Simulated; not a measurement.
**Deformation potentials of SnH5CN2Cl3 (Amm2) by GW**

Does the cheap functional get the change of gap under strain right for SnH5CN2Cl3 (Amm2)?

Program: an electronic-structure code. Level of theory: a semilocal functional, HSE06 and G0W0, plane waves, PAW. Results are calculated unless marked as measured.

This is a report of a sequence of runs, with most program output left out.

**1. The structure**

The structure is orthorhombic, space group Amm2 (No. 38). The conventional cell has a = 6.040 Å, b = 7.718 Å, c = 8.308 Å, α = 90.00°, β = 90.00°, γ = 90.00°. Nearest to Sn lie 6 Cl at 2.74 to 3.03 Å. Nearest to H lie 1 N at 1.02 Å. Nearest to H lie 1 N at 1.01 Å. H has 1 C at 1.09 Å nearest. Nearest to C lie 1 H at 1.09 Å and 2 N at 1.31 Å. Nearest to N lie 2 H at 1.01 to 1.02 Å and 1 C at 1.31 Å. Farther neighbours and most contacts between anions are not listed.

The start is the Materials Project's (PBE, PBE+U or r2SCAN) relaxed structure.

**2. Unstrained: relaxing the ions**

A relaxation at this level of theory: leftover forces would pass straight into the levels.

This step: DFT, PBE, plane waves, PAW; PAW set soft_1.

input.yaml reads:

```yaml
crystal:
  lattice:
    - [6.040487, 0.0, 0.0]
    - [0.0, 3.859191, 4.153885]
    - [0.0, -3.859191, 4.153885]
  atoms:
    - { symbol: Sn, position: [0.5, 0.372251, 0.372251] }
    - { symbol: H, position: [0.205496, 0.725508, 0.725508] }
    - { symbol: H, position: [0.794504, 0.725508, 0.725508] }
    - { symbol: H, position: [0.329683, 0.916176, 0.916176] }
    - { symbol: H, position: [0.670317, 0.916176, 0.916176] }
    - { symbol: H, position: [0.0, 0.053322, 0.053322] }
    - { symbol: C, position: [0.0, 0.921717, 0.921717] }
    - { symbol: "N", position: [0.191086, 0.847581, 0.847581] }
    - { symbol: "N", position: [0.808914, 0.847581, 0.847581] }
    - { symbol: Cl, position: [0.5, 0.855812, 0.351215] }
    - { symbol: Cl, position: [0.5, 0.351215, 0.855812] }
    - { symbol: Cl, position: [0.0, 0.393951, 0.393951] }
kpoints:
  mp_grid: { grid: [4, 4, 4] }
hamiltonian:
  xc: pbe
  pseudopotentials: { kind: paw, paw: { folder: soft_1 } }
scf:
  occupations: { method: fermi_dirac, width: 0.02 }
relax:
  f_tol: 0.01
```

Launch:

```console
$ dft run input.yaml --threads 2 --pin off --max-ram 92160MiB --backend cuda --events-out ev --progress --plain --runs-dir out --devices 1 --max-vram 13GiB
```

Run time: 23 s. Hardware: 1 × NVIDIA H100 80GB HBM3 (shared by 6 runs) with 2 threads of AMD EPYC 7R13 (Zen 3), shared host; peak memory 1 GiB; 22 s of CPU time.

Step by step:

```tsv
step	energy less that of the first step (eV)	largest force component (eV/Å)
1	0.0000	0.0952
2	-0.0024	0.1068
3	-0.0086	0.0231
4	-0.0091	0.0209
5	-0.0097	0.0191
6	-0.0100	0.0467
7	-0.0104	0.0267
8	-0.0104	0.0091
9	-0.0104	0.0090
```

Forces are held to the 4 operations that the run works with; a distortion that breaks them can't arise in this run.

The atoms that moved most (Å):

```tsv
atom	dx	dy	dz	length
Cl12	0.000	0.000	0.159	0.159
Cl10	0.000	-0.027	-0.054	0.060
Cl11	0.000	0.027	-0.054	0.060
Sn1	0.000	0.000	0.057	0.057
H3	0.009	0.000	-0.015	0.018
H2	-0.009	0.000	-0.015	0.018
H5	0.001	0.000	-0.014	0.014
H4	-0.001	0.000	-0.014	0.014
```

**3. Unstrained: PBE**

input.yaml reads:

```yaml
crystal:
  lattice:
    - [6.040487, 0.0, 0.0]
    - [0.0, 3.859191, 4.153885]
    - [0.0, -3.859191, 4.153885]
  atoms:
    - { symbol: Sn, position: [0.5, 0.3791473433, 0.3791473433] }
    - { symbol: H, position: [0.2040232191, 0.7236718177, 0.7236718177] }
    - { symbol: H, position: [0.7959767809, 0.7236718177, 0.7236718177] }
    - { symbol: H, position: [0.329588876, 0.9145182277, 0.9145182277] }
    - { symbol: H, position: [0.670411124, 0.9145182277, 0.9145182277] }
    - { symbol: H, position: [0.0, 0.0517828811, 0.0517828811] }
    - { symbol: C, position: [0.0, 0.9202618522, 0.9202618522] }
    - { symbol: "N", position: [0.1908067308, 0.8460492313, 0.8460492313] }
    - { symbol: "N", position: [0.8091932692, 0.8460492313, 0.8460492313] }
    - { symbol: Cl, position: [0.5, 0.8458089138, 0.3482450316] }
    - { symbol: Cl, position: [0.5, 0.3482450316, 0.8458089138] }
    - { symbol: Cl, position: [0.0, 0.4130734247, 0.4130734247] }
kpoints:
  mp_grid: { grid: [4, 4, 4] }
  band_path:
    path:
      - [0.0, 0.0, 0.0]
      - [0.0, 0.5, 0.5]
      - [0.0, 0.53421382, 0.46578618]
      - [0.0, 0.46578618, -0.46578618]
      - [0.5, 0.0, 0.0]
      - [0.5, 0.46578618, -0.46578618]
      - [0.5, 0.53421382, 0.46578618]
      - [0.5, 0.5, 0.5]
    npoints: 1
hamiltonian:
  xc: pbe
  pseudopotentials: { kind: paw, paw: { folder: soft_1 } }
scf:
  occupations: { method: fermi_dirac, width: 0.02 }
  n_extra_bands: 8
output:
  eigenvalues: true
  forces: true
  stress: true
```

Wall time 12 s (1 × NVIDIA H100 80GB HBM3 (shared by 6 runs) with 2 threads); peak memory 0.96 GiB.

Numbers from this step:

| Quantity | Value |
| --- | --- |
| pressure | 0.6939 GPa |
| gap | 1.452 eV |
| valence top at | T |
| conduction bottom at | T |
| least direct gap | 1.452 eV |

The gap is direct, at (0.500, 0.500, 0.500).

**4. Unstrained: G0W0**

Now the one-shot GW correction: screening in the RPA, then the self-energy of the levels asked for. This step takes PAW set soft_1 files.

This step: G0W0 on PBE, plane waves, PAW; PAW set soft_1.

input.yaml, the sections that differ from step 3:

```yaml
kpoints:
  mp_grid: { grid: [2, 2, 2] }
scf:
  occupations: { method: fixed }
gw:
  n_empty_bands: 728
  ecut_chi: 140
  qp_bands: [v4, c4]
  qp_kpoints: band_edges
  screening: { model: contour_deformation }
# crystal, hamiltonian: as in step 3
# output: removed
```

Wall time 35 s (1 × NVIDIA H100 80GB HBM3 (shared by 6 runs) with 2 threads); peak memory 1.9 GiB.

Numbers from this step:

```yaml
bands_summed: 755
rpa_eps_infinity_on_this_mesh_eigenvalues: 6.726, 7.402, 7.680
plane_waves_in_the_screening_matrix: 717
q_points_in_the_mesh: 8
g0w0_gap_on_the_mesh: 2.488 eV
k_of_the_valence_top: -0.5, -0.5, -0.5
k_of_the_conduction_bottom: -0.5, -0.5, -0.5
starting_gap_on_the_mesh: 1.415 eV
z_at_the_valence_top: 0.7353
z_at_the_conduction_bottom: 0.7592
least_direct_g0w0_gap_on_the_computed_points: 2.488 eV
```

The gap on the mesh goes from 1.41 eV to 2.49 eV, a correction of +1.07 eV. Between the two edge states, bare exchange in place of the xc potential would open the gap by 6.18 eV, and correlation takes back 5.10 eV. The start differs from the 1.45 eV found before because the density comes from another mesh.

**5. Unstrained: HSE06**

The screened hybrid is the usual rung above semilocal functionals: a quarter of exact exchange, cut off beyond a few ångström.

This step: DFT, HSE06, plane waves, PAW; PAW set soft_1.

input.yaml: that of step 4 with these lines changed.

```diff
@@ -20,4 +20,15 @@
   mp_grid: { grid: [2, 2, 2] }
+  band_path:
+    path:
+      - [0.0, 0.0, 0.0]
+      - [0.0, 0.5, 0.5]
+      - [0.0, 0.53421382, 0.46578618]
+      - [0.0, 0.46578618, -0.46578618]
+      - [0.5, 0.0, 0.0]
+      - [0.5, 0.46578618, -0.46578618]
+      - [0.5, 0.53421382, 0.46578618]
+      - [0.5, 0.5, 0.5]
+    npoints: 1
 hamiltonian:
-  xc: pbe
+  xc: hse06
   pseudopotentials: { kind: paw, paw: { folder: soft_1 } }
@@ -25,7 +36,4 @@
   occupations: { method: fixed }
-gw:
-  n_empty_bands: 728
-  ecut_chi: 140
-  qp_bands: [v4, c4]
-  qp_kpoints: band_edges
-  screening: { model: contour_deformation }
+  n_extra_bands: 8
+output:
+  eigenvalues: true
```

Elapsed: 20 s, on 1 × NVIDIA H100 80GB HBM3 (shared by 6 runs) with 2 threads; peak memory 1.2 GiB; 24 s of CPU time.

Numbers from this step:

| Property | Result |
| --- | --- |
| gap | 2.156 eV |
| valence top at | T |
| conduction bottom at | T |
| least direct gap | 2.156 eV |
| exact-exchange fraction | 0.25 |

The gap stands +0.70 eV against PBE.

**6. Hydrostatic +1.0 %: relaxing the ions**

This step: DFT, PBE, plane waves, PAW; PAW set soft_1.

The cell differs from the one that the last finished run ended in (a 6.040 → 6.101 Å, b 5.670 → 5.727 Å, c 5.670 → 5.727 Å).

input.yaml: that of step 5 with these lines changed.

```diff
@@ -2,5 +2,5 @@
   lattice:
-    - [6.040487, 0.0, 0.0]
-    - [0.0, 3.859191, 4.153885]
-    - [0.0, -3.859191, 4.153885]
+    - [6.10089187, 0.0, 0.0]
+    - [0.0, 3.89778291, 4.19542385]
+    - [0.0, -3.89778291, 4.19542385]
   atoms:
@@ -19,21 +19,14 @@
 kpoints:
-  mp_grid: { grid: [2, 2, 2] }
-  band_path:
-    path:
-      - [0.0, 0.0, 0.0]
-      - [0.0, 0.5, 0.5]
-      - [0.0, 0.53421382, 0.46578618]
-      - [0.0, 0.46578618, -0.46578618]
-      - [0.5, 0.0, 0.0]
-      - [0.5, 0.46578618, -0.46578618]
-      - [0.5, 0.53421382, 0.46578618]
-      - [0.5, 0.5, 0.5]
-    npoints: 1
+  mp_grid: { grid: [4, 4, 4] }
 hamiltonian:
-  xc: hse06
+  xc: pbe
   pseudopotentials: { kind: paw, paw: { folder: soft_1 } }
 scf:
-  occupations: { method: fixed }
-  n_extra_bands: 8
+  occupations: { method: fermi_dirac, width: 0.02 }
+relax:
+  f_tol: 0.01
 output:
-  eigenvalues: true
+  write_density: true
+  write_potential: true
+  elf: true
+  volumetric_format: npy
```

The job ended after 15 s (1 × NVIDIA H100 80GB HBM3 (shared by 6 runs) with 2 threads; peak memory 1.1 GiB).

Relaxation path:

```tsv
step	energy less that of the first step (eV)	largest force component (eV/Å)
1	0.0000	0.4070
2	-0.0209	0.1245
3	-0.0240	0.0305
4	-0.0240	0.0185
5	-0.0241	0.0088
```

The run keeps the 4 symmetry operations that it works with, so distortions that break them were not tested.

The atoms that moved most (Å):

```tsv
atom	dx	dy	dz	length
Cl11	0.000	0.028	-0.018	0.033
Cl10	0.000	-0.028	-0.018	0.033
Sn1	0.000	0.000	0.023	0.023
H4	-0.018	0.000	-0.004	0.018
H5	0.018	0.000	-0.004	0.018
H2	-0.010	0.000	0.013	0.016
H3	0.010	0.000	0.013	0.016
H6	0.000	0.000	-0.015	0.015
```

**7. Hydrostatic +1.0 %: PBE**

input.yaml reads:

```yaml
crystal:
  lattice:
    - [6.10089187, 0.0, 0.0]
    - [0.0, 3.89778291, 4.19542385]
    - [0.0, -3.89778291, 4.19542385]
  atoms:
    - { symbol: Sn, position: [0.5, 0.3819120737, 0.3819120737] }
    - { symbol: H, position: [0.2024175945, 0.7251890982, 0.7251890982] }
    - { symbol: H, position: [0.7975824055, 0.7251890982, 0.7251890982] }
    - { symbol: H, position: [0.3266552575, 0.9140883527, 0.9140883527] }
    - { symbol: H, position: [0.6733447425, 0.9140883527, 0.9140883527] }
    - { symbol: H, position: [0.0, 0.04999706, 0.04999706] }
    - { symbol: C, position: [0.0, 0.9197730623, 0.9197730623] }
    - { symbol: "N", position: [0.1891209835, 0.8463719221, 0.8463719221] }
    - { symbol: "N", position: [0.8108790165, 0.8463719221, 0.8463719221] }
    - { symbol: Cl, position: [0.5, 0.840126518, 0.3497554042] }
    - { symbol: Cl, position: [0.5, 0.3497554042, 0.840126518] }
    - { symbol: Cl, position: [0.0, 0.4139351359, 0.4139351359] }
kpoints:
  mp_grid: { grid: [4, 4, 4] }
  band_path:
    path:
      - [0.0, 0.0, 0.0]
      - [0.0, 0.5, 0.5]
      - [0.0, 0.53421382, 0.46578618]
      - [0.0, 0.46578618, -0.46578618]
      - [0.5, 0.0, 0.0]
      - [0.5, 0.46578618, -0.46578618]
      - [0.5, 0.53421382, 0.46578618]
      - [0.5, 0.5, 0.5]
    npoints: 1
hamiltonian:
  xc: pbe
  pseudopotentials: { kind: paw, paw: { folder: soft_1 } }
scf:
  occupations: { method: fermi_dirac, width: 0.02 }
  n_extra_bands: 8
output:
  eigenvalues: true
  forces: true
  stress: true
  write_density: true
  write_potential: true
  elf: true
  volumetric_format: npy
```

Elapsed: 8.3 s, on 1 × NVIDIA H100 80GB HBM3 (shared by 6 runs) with 2 threads; peak memory 1 GiB; 8.8 s of CPU time.

This step gave:

```
pressure             : 0.2393 GPa
gap                  : 1.610 eV
valence top at       : T
conduction bottom at : T
least direct gap     : 1.610 eV
```

The gap is direct, at (0.500, 0.500, 0.500).

**8. Hydrostatic +1.0 %: G0W0**

This step: G0W0 on PBE, plane waves, PAW; PAW set soft_1.

input.yaml, the sections that differ from step 7:

```yaml
kpoints:
  mp_grid: { grid: [2, 2, 2] }
scf:
  occupations: { method: fixed }
gw:
  n_empty_bands: 728
  ecut_chi: 140
  qp_bands: [v4, c4]
  qp_kpoints: band_edges
  screening: { model: contour_deformation }
# crystal, hamiltonian: as in step 7
# output: removed
```

Wall time 23 s (1 × NVIDIA H100 80GB HBM3 (shared by 6 runs) with 2 threads); peak memory 1.9 GiB; 34 s of CPU time.

Numbers from this step:

```
bands summed                                 : 755
RPA ε∞ on this mesh (eigenvalues)            : 5.630, 6.310, 6.446
plane waves in the screening matrix          : 741
G0W0 gap on the mesh                         : 2.758 eV
k of the valence top                         : -0.5, -0.5, -0.5
k of the conduction bottom                   : -0.5, -0.5, -0.5
starting gap on the mesh                     : 1.577 eV
least direct G0W0 gap on the computed points : 2.758 eV
```

The gap on the mesh goes from 1.58 eV to 2.76 eV, a correction of +1.18 eV. Between the two edge states, bare exchange in place of the xc potential would open the gap by 6.23 eV, and correlation takes back 5.05 eV. The start differs from the 1.61 eV found before because the density comes from another mesh.

**9. Hydrostatic +1.0 %: HSE06**

This step: DFT, HSE06, plane waves, PAW; PAW set soft_1.

input.yaml: that of step 8 with these lines changed.

```diff
@@ -20,4 +20,15 @@
   mp_grid: { grid: [2, 2, 2] }
+  band_path:
+    path:
+      - [0.0, 0.0, 0.0]
+      - [0.0, 0.5, 0.5]
+      - [0.0, 0.53421382, 0.46578618]
+      - [0.0, 0.46578618, -0.46578618]
+      - [0.5, 0.0, 0.0]
+      - [0.5, 0.46578618, -0.46578618]
+      - [0.5, 0.53421382, 0.46578618]
+      - [0.5, 0.5, 0.5]
+    npoints: 1
 hamiltonian:
-  xc: pbe
+  xc: hse06
   pseudopotentials: { kind: paw, paw: { folder: soft_1 } }
@@ -25,7 +36,8 @@
   occupations: { method: fixed }
-gw:
-  n_empty_bands: 728
-  ecut_chi: 140
-  qp_bands: [v4, c4]
-  qp_kpoints: band_edges
-  screening: { model: contour_deformation }
+  n_extra_bands: 8
+output:
+  eigenvalues: true
+  write_density: true
+  write_potential: true
+  elf: true
+  volumetric_format: npy
```

It took 25 s on 1 × NVIDIA H100 80GB HBM3 (shared by 6 runs) with 2 threads; peak memory 1.2 GiB.

This step gave:

```yaml
gap: 2.336 eV
valence_top_at: T
conduction_bottom_at: T
least_direct_gap: 2.336 eV
```

The gap stands +0.73 eV against PBE.

**10. Hydrostatic +4.0 %: relaxing the ions**

This step: DFT, PBE, plane waves, PAW; PAW set soft_1.

The cell differs from the one that the last finished run ended in (a 6.101 → 6.282 Å, b 5.727 → 5.897 Å, c 5.727 → 5.897 Å).

input.yaml reads:

```yaml
crystal:
  lattice:
    - [6.28210648, 0.0, 0.0]
    - [0.0, 4.01355864, 4.3200404]
    - [0.0, -4.01355864, 4.3200404]
  atoms:
    - { symbol: Sn, position: [0.5, 0.3791473433, 0.3791473433] }
    - { symbol: H, position: [0.2040232191, 0.7236718177, 0.7236718177] }
    - { symbol: H, position: [0.7959767809, 0.7236718177, 0.7236718177] }
    - { symbol: H, position: [0.329588876, 0.9145182277, 0.9145182277] }
    - { symbol: H, position: [0.670411124, 0.9145182277, 0.9145182277] }
    - { symbol: H, position: [0.0, 0.0517828811, 0.0517828811] }
    - { symbol: C, position: [0.0, 0.9202618522, 0.9202618522] }
    - { symbol: "N", position: [0.1908067308, 0.8460492313, 0.8460492313] }
    - { symbol: "N", position: [0.8091932692, 0.8460492313, 0.8460492313] }
    - { symbol: Cl, position: [0.5, 0.8458089138, 0.3482450316] }
    - { symbol: Cl, position: [0.5, 0.3482450316, 0.8458089138] }
    - { symbol: Cl, position: [0.0, 0.4130734247, 0.4130734247] }
kpoints:
  mp_grid: { grid: [4, 4, 4] }
hamiltonian:
  xc: pbe
  pseudopotentials: { kind: paw, paw: { folder: soft_1 } }
scf:
  occupations: { method: fermi_dirac, width: 0.02 }
relax:
  f_tol: 0.01
output:
  write_density: true
  write_potential: true
  elf: true
  volumetric_format: npy
```

It took 27 s on 1 × NVIDIA H100 80GB HBM3 (shared by 6 runs) with 2 threads; peak memory 1.1 GiB; 24 s of CPU time.

Step by step:

```tsv
step	energy less that of the first step (eV)	largest force component (eV/Å)
1	0.0000	1.4827
2	-0.3189	0.4849
3	-0.3530	0.3465
4	-0.3675	0.0886
5	-0.3685	0.0372
6	-0.3697	0.0377
7	-0.3707	0.0566
8	-0.3713	0.0591
9	-0.3716	0.0263
10	-0.3717	0.0133
11	-0.3717	0.0027
```

Forces are held to the 4 operations that the run works with; a distortion that breaks them can't arise in this run.

The atoms that moved most (Å):

```tsv
atom	dx	dy	dz	length
Cl12	0.000	0.000	0.224	0.224
Sn1	0.000	0.000	0.146	0.146
H6	0.000	0.000	-0.096	0.096
H4	-0.070	0.000	-0.061	0.093
H5	0.070	0.000	-0.061	0.093
Cl11	0.000	0.075	-0.032	0.082
Cl10	0.000	-0.075	-0.032	0.082
H2	-0.059	0.000	0.009	0.060
```

**11. Hydrostatic +4.0 %: PBE**

input.yaml reads:

```yaml
crystal:
  lattice:
    - [6.28210648, 0.0, 0.0]
    - [0.0, 4.01355864, 4.3200404]
    - [0.0, -4.01355864, 4.3200404]
  atoms:
    - { symbol: Sn, position: [0.5, 0.3960621482, 0.3960621482] }
    - { symbol: H, position: [0.1946291428, 0.7247691722, 0.7247691722] }
    - { symbol: H, position: [0.8053708572, 0.7247691722, 0.7247691722] }
    - { symbol: H, position: [0.3184001274, 0.9074519814, 0.9074519814] }
    - { symbol: H, position: [0.6815998726, 0.9074519814, 0.9074519814] }
    - { symbol: H, position: [0.0, 0.0406661769, 0.0406661769] }
    - { symbol: C, position: [0.0, 0.914334728, 0.914334728] }
    - { symbol: "N", position: [0.1837827794, 0.842828318, 0.842828318] }
    - { symbol: "N", position: [0.8162172206, 0.842828318, 0.842828318] }
    - { symbol: Cl, position: [0.5, 0.8327290134, 0.3539284933] }
    - { symbol: Cl, position: [0.5, 0.3539284933, 0.8327290134] }
    - { symbol: Cl, position: [0.0, 0.438978497, 0.438978497] }
kpoints:
  mp_grid: { grid: [4, 4, 4] }
  band_path:
    path:
      - [0.0, 0.0, 0.0]
      - [0.0, 0.5, 0.5]
      - [0.0, 0.53421382, 0.46578618]
      - [0.0, 0.46578618, -0.46578618]
      - [0.5, 0.0, 0.0]
      - [0.5, 0.46578618, -0.46578618]
      - [0.5, 0.53421382, 0.46578618]
      - [0.5, 0.5, 0.5]
    npoints: 1
hamiltonian:
  xc: pbe
  pseudopotentials: { kind: paw, paw: { folder: soft_1 } }
scf:
  occupations: { method: fermi_dirac, width: 0.02 }
  n_extra_bands: 8
output:
  eigenvalues: true
  forces: true
  stress: true
  write_density: true
  write_potential: true
  elf: true
  volumetric_format: npy
```

Run time: 14 s. Hardware: 1 × NVIDIA H100 80GB HBM3 (shared by 6 runs) with 2 threads; peak memory 1 GiB.

Numbers from this step:

| Property | Result |
| --- | --- |
| pressure | -0.5871 GPa |
| gap | 2.049 eV |
| valence top at | T |
| conduction bottom at | T |
| least direct gap | 2.049 eV |

The gap is direct, at (0.500, 0.500, 0.500).

**12. Hydrostatic +4.0 %: G0W0**

This step: G0W0 on PBE, plane waves, PAW; PAW set soft_1.

input.yaml, the sections that differ from step 11:

```yaml
kpoints:
  mp_grid: { grid: [2, 2, 2] }
scf:
  occupations: { method: fixed }
gw:
  n_empty_bands: 728
  ecut_chi: 140
  qp_bands: [v4, c4]
  qp_kpoints: band_edges
  screening: { model: contour_deformation }
# crystal, hamiltonian: as in step 11
# output: removed
```

The job ended after 28 s (1 × NVIDIA H100 80GB HBM3 (shared by 6 runs) with 2 threads; peak memory 2 GiB; 45 s of CPU time).

Numbers from this step:

```
bands summed                                 : 755
RPA ε∞ on this mesh (eigenvalues)            : 3.835, 4.111, 4.515
plane waves in the screening matrix          : 819
G0W0 gap on the mesh                         : 3.521 eV
k of the valence top                         : -0.5, -0.5, -0.5
k of the conduction bottom                   : -0.5, -0.5, -0.5
starting gap on the mesh                     : 2.029 eV
least direct G0W0 gap on the computed points : 3.521 eV
```

The gap on the mesh goes from 2.03 eV to 3.52 eV, a correction of +1.49 eV. Between the two edge states, bare exchange in place of the xc potential would open the gap by 6.37 eV, and correlation takes back 4.88 eV.

(Part 1 of 3 ends here.)

[Paths, hosts, dates, memory and timing lines, banners, echoed tables and standing remarks are left out of the program output.]

[Logs are printed without paths, hosts, clocks, repeated set-up lines and the standing remarks that a program may print on its own settings, such as how far it seeks lower states.]

[Runs of the session that timed out or met a known fault of the program may be left out.]

[Cells called generated may have been cut or substituted from an entry of the Crystallography Open Database or the Materials Project.]

[Hosts, paths, dates, database ids (printed as entryN), source tags and the programs' standing remarks are cut or masked in the printed files.]
